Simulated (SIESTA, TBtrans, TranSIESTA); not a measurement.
# Short orbitals against a PBE, DZP reference: layers and gaps between bulk metals

How far does the conductance move between the reference level (PBE, DZP, open boundaries) and short orbitals, and what does the change save or cost?

How it was computed: SIESTA 5.4.2 with TranSIESTA and TBtrans: numerical atomic orbitals, PseudoDojo norm-conserving files converted to PSML, energy shift 0.01 Ry unless named, half-infinite leads by self-energies, 300 K. The conductance is the thermal mean of T(E) in units of G0 = 2e²/h for one cell. Reference: PBE, DZP, open boundaries. Compared level: DZP at an energy shift of 0.02 Ry. Both levels of a row ran on one geometry, relaxed or as built as listed.

The runs side by side:

| row | junction | relaxed | channels of the lead, reference | G (G0), reference | G (G0), short orbitals | ratio | r.m.s. difference of T(E), ±0.6 eV | core-min, reference | core-min, short orbitals |
| --- | --- | --- | --- | --- | --- | --- | --- | --- | --- |
| 1 | 4 layers of Au in Nb(100) | no | 2.68 | 0.735 | 0.716 | 0.975 | 0.014 | 25 | 22 |
| 2 | 2 layers of Al in Li(100) | no | 1.23 | 0.636 | 0.645 | 1.01 | 0.012 | 4.2 | 2.7 |
| 3 | 2 layers of Ta in Al(111) | no | 1.30 | 0.592 | 0.598 | 1.01 | 0.0066 | 44 | 12 |
| 4 | 5 atomic layers of GaAs(001), As-terminated, between Au(100) leads | yes | 1.92 | 0.528 | 0.530 | 1.00 | 0.0058 | 59 | 54 |
| 5 | two Li(110) faces with their outer planes 3.9 Å apart | no | 0.86 | 0.484 | 0.472 | 0.975 | 0.011 | 2.9 | 2.1 |
| 6 | 5 layers of Al in Li(110) | no | 0.86 | 0.291 | 0.297 | 1.02 | 0.0078 | 7.4 | 4.7 |
| 7 | two Au(100) faces with their outer planes 3.9 Å apart | no | 0.93 | 0.253 | 0.235 | 0.927 | 0.020 | 11 | 11 |
| 8 | 7 atomic layers of Ge(001) between NiSi2(001) leads | yes | 0.98 | 0.170 | 0.178 | 1.05 | 0.011 | 230 | 130 |
| 9 | 2 layers of 1T-SnS2 between Y(111) leads, the lead typed as fcc | no | 1.05 | 0.137 | 0.131 | 0.961 | 0.015 | 30 | 18 |
| 10 | two Pt(111) faces with their outer planes 4.4 Å apart | no | 1.72 | 0.124 | 0.101 | 0.813 | 0.029 | 12 | 11 |

What this shows: 9 of the 10 junctions come within 10 % of PBE with DZP, and 10 within a factor of 2. The geometric mean of the ratios, exp of the mean of their logarithms, is exp(−0.028) = 0.972; ratios over 1.02: 1, under 0.98: 5; without the row that departs most the mean is 0.992. The largest departure in the logarithm is row 10 (two Pt(111) faces with their outer planes 4.4 Å apart), a ratio of 0.813. The cost is 0.28 to 1.0 times that of the reference, 0.68 at the median.

What the numbers leave out: DZP is a reference here, not the truth: the basis is incomplete, most of all across vacuum, semilocal functionals misplace levels, and spin-orbit coupling is left out. No row is spin-polarised. Films keep the lead's in-plane lattice, and transverse meshes can differ between rows. Times come from shared hosts. Of the 1065 sessions of this class, the number left out whole is 284, for an early edition of the runs, faulty files, no convergence, a gapped lead or one at a band edge, G over 15 % from T(E_F), a Fermi level near vacuum, forces over 9 eV/Å or a relaxation far from its end, over 0.1 electron out of balance, couplings past the next layer or a poor join to the electrodes, a rerun that disagreed, or no guest. 242 sessions, partly the same, have records that are kept apart from joined tables.

Wall times in the study that this comes from, which may hold more runs than are used here (PBE, basis DZP), on shared hosts:

| program | run | formula | atoms | k-mesh | transverse mesh | hardware | runs | wall time |
| --- | --- | --- | --- | --- | --- | --- | --- | --- |
| SIESTA | SCF | various | 3 to 4 | 8×8×2 to 10×10×2 | 14×14 to 18×18 | 4 MPI ranks of Arm Neoverse V2 | 8 | 2.5 to 11 s each |
| TranSIESTA | SCF | various | 12 to 16 | 8×8×2 to 10×10×2 | 14×14 to 18×18 | 4 MPI ranks of Arm Neoverse V2 | 8 | 34 s to 10 min each |
| TBtrans | transmission | various | 12 to 16 | 8×8×2 to 10×10×2 | 14×14 to 18×18 | 4 MPI ranks of Arm Neoverse V2 | 8 | 4.2 to 87 s each |
| SIESTA | relaxation | Ga2As3Au26 | 31 | 6×6×2 | – | 4 MPI ranks of Arm Neoverse V1 | 1 | 40 min |
| SIESTA | SCF | Au; Li; Pt | 3 to 8 | 6×6×2 to 10×10×2 | 12×12 to 18×18 | 4 MPI ranks of Arm Neoverse V1 | 6 | 3.3 to 21 s each |
| TranSIESTA | SCF | Ga2As3Au26; Li13Al5; Pt | 12 to 31 | 6×6×2 to 10×10×2 | 12×12 to 18×18 | 4 MPI ranks of Arm Neoverse V1 | 6 | 60 s to 7.7 min each |
| TBtrans | transmission | Ga2As3Au26; Li13Al5; Pt | 12 to 31 | 6×6×2 to 10×10×2 | 12×12 to 18×18 | 4 MPI ranks of Arm Neoverse V1 | 6 | 7.1 s to 6.8 min each |
| SIESTA | SCF | Li | 4 | 8×10×2 | 14×18 | 4 MPI ranks of Intel Xeon Platinum 8375C at 2.90GHz (Ice Lake) | 2 | 3.4 to 4.5 s each |
| TranSIESTA | SCF | Li | 12 | 8×10×2 | 14×18 | 4 MPI ranks of Intel Xeon Platinum 8375C at 2.90GHz (Ice Lake) | 2 | 24 to 35 s each |
| TBtrans | transmission | Li | 12 | 8×10×2 | 14×18 | 4 MPI ranks of Intel Xeon Platinum 8375C at 2.90GHz (Ice Lake) | 2 | 4.5 to 5 s each |
| SIESTA | relaxation | Si26Ni12Ge7 | 45 | 8×8×2 | – | 8 MPI ranks of Arm Neoverse V2 | 1 | 64 min |
| SIESTA | SCF | Si2Ni | 12 | 8×8×2 | 14×14 | 8 MPI ranks of Arm Neoverse V2 | 2 | 26 to 27 s each |
| TranSIESTA | SCF | Si26Ni12Ge7 | 45 | 8×8×2 | 14×14 | 8 MPI ranks of Arm Neoverse V2 | 2 | 11 to 24 min each |
| TBtrans | transmission | Si26Ni12Ge7 | 45 | 8×8×2 | 14×14 | 8 MPI ranks of Arm Neoverse V2 | 2 | 4.9 to 5 min each |
| SIESTA | SCF | Y | 3 | 8×8×2 | 14×14 | 2 MPI ranks of Arm Neoverse N1 | 2 | 18 to 21 s each |
| TranSIESTA | SCF | Y6SnS2 | 18 | 8×8×2 | 14×14 | 2 MPI ranks of Arm Neoverse N1 | 2 | 7.2 to 13 min each |
| TBtrans | transmission | Y6SnS2 | 18 | 8×8×2 | 14×14 | 2 MPI ranks of Arm Neoverse N1 | 2 | 96 to 97 s each |

Each time is that of one step. Some steps read the files of earlier runs, which need not all be listed here.
